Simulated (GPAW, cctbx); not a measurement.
# beta Si3N4: deformation density and structure factors from DFT

Question: by how much does bonding change the X-ray structure factors of beta Si3N4, how firmly does DFT give the change, and what does a routine refinement make of it?

The start was typed in with rough parameters and relaxed. All numbers below are calculated.

## Step 1: Find the equilibrium geometry

The density hangs on the geometry, so cell and atoms are relaxed first, with the symmetry held. The cutoff is set higher than for the density because stress converges slowly with plane waves.

Settings: GPAW 26.7.0, PBE, 900 eV, 6×3×3 k-points (along the axes of the calculation cell), Fermi–Dirac width 0.05 eV, BFGS to 0.03 eV/Å.

```console
$ OMP_NUM_THREADS=1 mpirun -n 4 gpaw python run.py > gpaw.log
```

```text
BFGS:    0     -114.072245        0.400885
BFGS:    1     -114.086696        0.151259
BFGS:    2     -114.089726        0.136915
BFGS:    3     -114.090735        0.126175
BFGS:    4     -114.094688        0.099083
BFGS:    5     -114.096982        0.079720
BFGS:    6     -114.097716        0.027139
cell  2.9367 7.6845 7.6845  120.00 90.00 90.00
volume 150.186 A^3, largest force 0.026 eV/A, largest stress 0.19 GPa
```

After 6 steps the volume has changed by +0.9 % and the energy by -0.025 eV; the largest stress left is 0.19 GPa. It took 3.9 min on 4 cores of Intel(R) Xeon(R) Platinum 8259CL CPU @ 2.50GHz (Skylake/Cascade Lake) (shared host), peak memory 1.6 GiB.

Relaxed structure: P6_3/m (no. 176), a = 7.6845 Å, b = 7.6845 Å, c = 2.9367 Å, α = 90.00°, β = 90.00°, γ = 120.00°.

```csv
atom,mult.,x,y,z
Si1,6,0.1744,0.7683,1/4
N1,6,0.3297,0.0304,1/4
N2,2,1/3,2/3,1/4
```

## Step 2: Density and charge transfer

X-rays see the whole electron density, so the PAW density is rebuilt with its core regions. Subtracting spherical free atoms from the same code cancels the cores and leaves the deformation density Δρ, the part due to bonding.

Settings: PBE, 550 eV, 6×3×3 k-points (along the axes of the calculation cell), Fermi–Dirac width 0.05 eV; primitive cell of 14 atoms.

```console
$ OMP_NUM_THREADS=1 mpirun -n 4 gpaw python run.py > gpaw.log
```

```text
|iter:   1|       0s | -124.834340 | +0.07 |       |
|iter:   2|       2s | -121.740158 | -1.40 | -0.60 |
|iter:   3|       3s | -111.404160 | -0.18 | -0.64 |
...
|iter:   8|      12s | -111.461713c| -6.26 | -3.41 |
|iter:   9|      13s | -111.461714c| -7.29 | -4.08c|
|iter:  10|      14s | -111.461714c| -7.48c| -4.60c|
```

```text
grid (32, 84, 84)  electrons 140.000  moved by bonding 4.818 e
deformation density beyond 0.5 A of the nuclei: max 0.368, min -0.190 e/A^3
```

Deformation density in a plane through the shortest contact of the Si atom at the origin, in 0.01 e/Å³ (clipped at ±99); x from -1.6 to 3.3 Å, y from 2.4 down to -2.4 Å:

```text
 -4   2   4   6  10   6  -2  -4  -4  -4  -5  -8 -10  -6   6  12
  4  14  13   .  21  11   2  -3  -4  -3  -4  -5  -6  -3   4   8
  6  16   .   .   .   9   2  -3  -3  -3  -3  -4  -5  -3   0   4
  2   7  14  24  30  15   1  -4  -3  -1  -1  -1  -3  -4  -3  -1
 -2   1  10  23  26   8  -7  -5   2   6   7   9   4  -3  -5  -4
 -4  -5  -7  -6   0   .  -8   4  20  20   .  21   9   1  -5  -5
 -4  -8 -15 -16   .   .   .  17  35   .   .   .   6   2  -5  -4
 -3  -6 -10 -12  -8   . -10   4  20  19   .  21   9   1  -5  -3
 -2  -3  -4  -6 -10 -16 -16  -7   2   6   7   9   4  -3  -6  -4
 -2  -2  -3  -4  -7 -10 -10  -7  -3  -1  -1  -1  -3  -6  -6  -5
 -2  -3  -4  -5  -6  -7  -7  -5  -4  -3  -3  -4  -5  -6  -6  -6
 -3  -4  -4  -5  -6  -7  -7  -5  -4  -3  -3  -4  -7  -9  -9  -7
 -2  -2   0   1   0  -3  -5  -5  -4  -4  -4  -6 -10 -15 -14  -7
```

Atoms in or within 0.15 Å of the plane: Si (0.0, 0.0), N (-0.6, 1.6), N (1.8, 0.0) Å. Dots mark points within about 0.45 Å of a nucleus; large values next to them are atomic features.

N gains most (-0.35 e) and Si loses most (+0.47 e), in averages over each element's sites, as electronegativity suggests. Such charges fall far short of formal ones, since overlapping free atoms already put density on their neighbours. Along the shortest contact from the Si atom at the map's origin, Si–N at 1.75 Å, Δρ is +0.29 e/Å³ at the midpoint and highest, +0.36, 1.15 Å from Si (points within 0.5 Å of a nucleus left out): a bond charge, the mark of covalency, pulled towards N. At the midpoints of other shortest contacts it is -0.06 (N–N, 2.81 Å) and +0.03 (Si–Si, 2.94 Å) e/Å³. Point values carry grid noise of about 0.01 e/Å³. The run needed 10 iterations, 28 s.

## Step 3: Structure factors

The Fourier components of Δρ, added to those of the free atoms, give the static X-ray structure factors; the Mott–Bethe relation turns them into the Fourier components V of the potential that fast electrons feel.

```text
static structure factors of the conventional cell: F in electrons, V (Mott-Bethe) in volts
   h  k  l      d  |F| table  |F| free   |F| DFT   change   |V| free  |V| DFT  change %
   0  1  0  6.6550    10.605    10.598    10.698    0.100     1.228    1.093    -11.0
   1  1  0  3.8422    18.331    18.336    18.494    0.158     1.948    1.876     -3.7
   0  2  0  3.3275    35.226    35.237    35.911    0.673     3.578    3.350     -6.4
   0  1  1  2.6867    32.145    32.178    32.673    0.495     2.949    2.839     -3.7
   1  2  0  2.5153     3.438     3.512     2.262   -1.250     0.097    0.338    248.8
   2  1  0  2.5153    47.884    47.970    48.011    0.041     4.101    4.093     -0.2
   1  1  1  2.3332     9.726     9.638    11.687    2.049     1.259    0.919    -27.0
   0  3  0  2.2183     9.483     9.378    11.869    2.490     1.492    1.118    -25.1
   0  2  1  2.2018    23.748    23.819    22.908   -0.910     1.511    1.646      8.9
   2  2  0  1.9211    18.005    18.008    18.093    0.085     1.177    1.168     -0.8
   1  2  1  1.9104     2.391     2.394     2.229   -0.165     0.066    0.085     27.7
   2  1  1  1.9104    10.459    10.449    11.104    0.654     1.045    0.973     -7.0
   1  3  0  1.8458    24.551    24.544    24.977    0.432     1.850    1.805     -2.4
   3  1  0  1.8458     2.289     2.286     2.642    0.355     0.374    0.337     -9.9
```

The largest X-ray change is +2.49 e on 030, 26.6 % of |F|. For electrons V goes as (Z − F)/g², and among components above 0.1 V the largest relative change is this: |V| of 111 moves by -27.0 % (1.26 to 0.92 V) against +21.3 % in |F|. The tabulated Hartree–Fock atoms differ from the free DFT atoms by up to 0.11 e, so the choice of reference atom matters too.

## Step 4: The functional ladder

The same geometry is run with other functionals, to see whether the bonding signal is larger than the spread between approximations. Free atoms are LDA for LDA and PBE otherwise; meta-GGAs and hybrids keep PBE cores. Any other changed setting is in the row's label.

```
                 run  ΔF 030 (e)  ΔF 111 (e)  ΔF 120 (e)  q(N) (e)  moved (e)  time
                 PBE      +2.490      +2.049      -1.250    -0.353      4.818  28 s
                 LDA      +2.445      +2.003      -1.216    -0.347      4.697  26 s
                RPBE      +2.521      +2.076      -1.272    -0.361      4.886  29 s
              r2SCAN      +2.654      +2.174      -1.344    -0.392      5.151  52 s
          PBE 300 eV      +1.817      +1.608      -1.042    -0.310      5.031  15 s
          PBE 750 eV      +2.525      +2.072      -1.260    -0.353      4.801  42 s
           PBE 3×2×2      +2.496      +2.075      -1.250    -0.355      4.855  18 s
PBE 150 eV (unsound)      -0.463      +0.092      -0.319    -0.220      7.306  10 s
```

At the base's settings ΔF(030) spans +2.445 to +2.654 e, a spread of 8 % of the PBE value; over the three listed reflections the spread is at most 10 %, so sign and size hold across the functionals. The run marked unsound (cutoff far too low) misses ΔF(030) by 2.953 e. Times are from shared hosts.

## Step 5: Refining ordinary atoms against data with bonding

Routine crystallography fits spherical atoms. To see the bias, intensities are simulated from tabulated atoms plus the DFT change ΔF, so that bonding alone can misfit (6906 reflections of the full sphere, merged to the counts below, to 0.45 Å, 1 % proportional noise plus counting noise, assumed isotropic U as listed, Δρ smeared by the mean U) and refined with cctbx over different ranges.

```
                    range  data      R1  GooF  U Si1 (true 0.0115)  U N1 (true 0.0137)  U N2 (true 0.0137)  largest shift (Å)  Δρ max, min (e/Å³)
                 all data   644  0.0117  3.26               0.0115              0.0138              0.0138             0.0002         0.34, -0.20
 low resolution, d > 0.84   108  0.0149  7.81               0.0117              0.0140              0.0138             0.0010         0.28, -0.17
     high order, d < 0.75   497  0.0101  0.99               0.0115              0.0137              0.0137             0.0003         0.14, -0.10
occupancies free, d > 0.7   180  0.0131  4.56               0.0112              0.0168              0.0170             0.0007         0.23, -0.13
```

With all data GooF is 3.26, so the misfit of spherical atoms stands above the noise; the top residual peak lies 0.58 Å from N and 1.17 Å from Si. No U is off by more than 3 s.u. at low resolution. With Si1 held at 1 and the scale free, the other occupancies refine to N1 1.069(0.007) and N2 1.072(0.011), on sites that are all full: they absorb part of the misfit, and only ratios to the fixed site mean anything.

## Step 6: Answer

Bonding moves 4.82 e in the primitive cell of beta Si3N4 and changes the structure factors of the conventional cell in the table above by at most 2.49 e (030, 26.6 %), and among reflections above 2 % of the strongest by up to 35.6 % (120). The shortest bond, Si–N, has Δρ = +0.29 e/Å³ at its midpoint, a covalent bond charge. At the base's settings ΔF(030) spans +2.445 to +2.654 e, a spread of 8 % of the PBE value; over the three listed reflections the spread is at most 10 %, so sign and size hold across the functionals. With all data GooF is 3.26, so the misfit of spherical atoms stands above the noise. Limits: static density, frozen cores, no spin–orbit coupling.

[Outputs are excerpts: Python notices, other lines and further rows are left out; steps that failed or that the build refused (PBEsol, TPSS) are not shown.]

[Logs are printed without paths, hosts, clocks, repeated set-up lines and the standing remarks that a program may print on its own settings, such as how far it seeks lower states.]
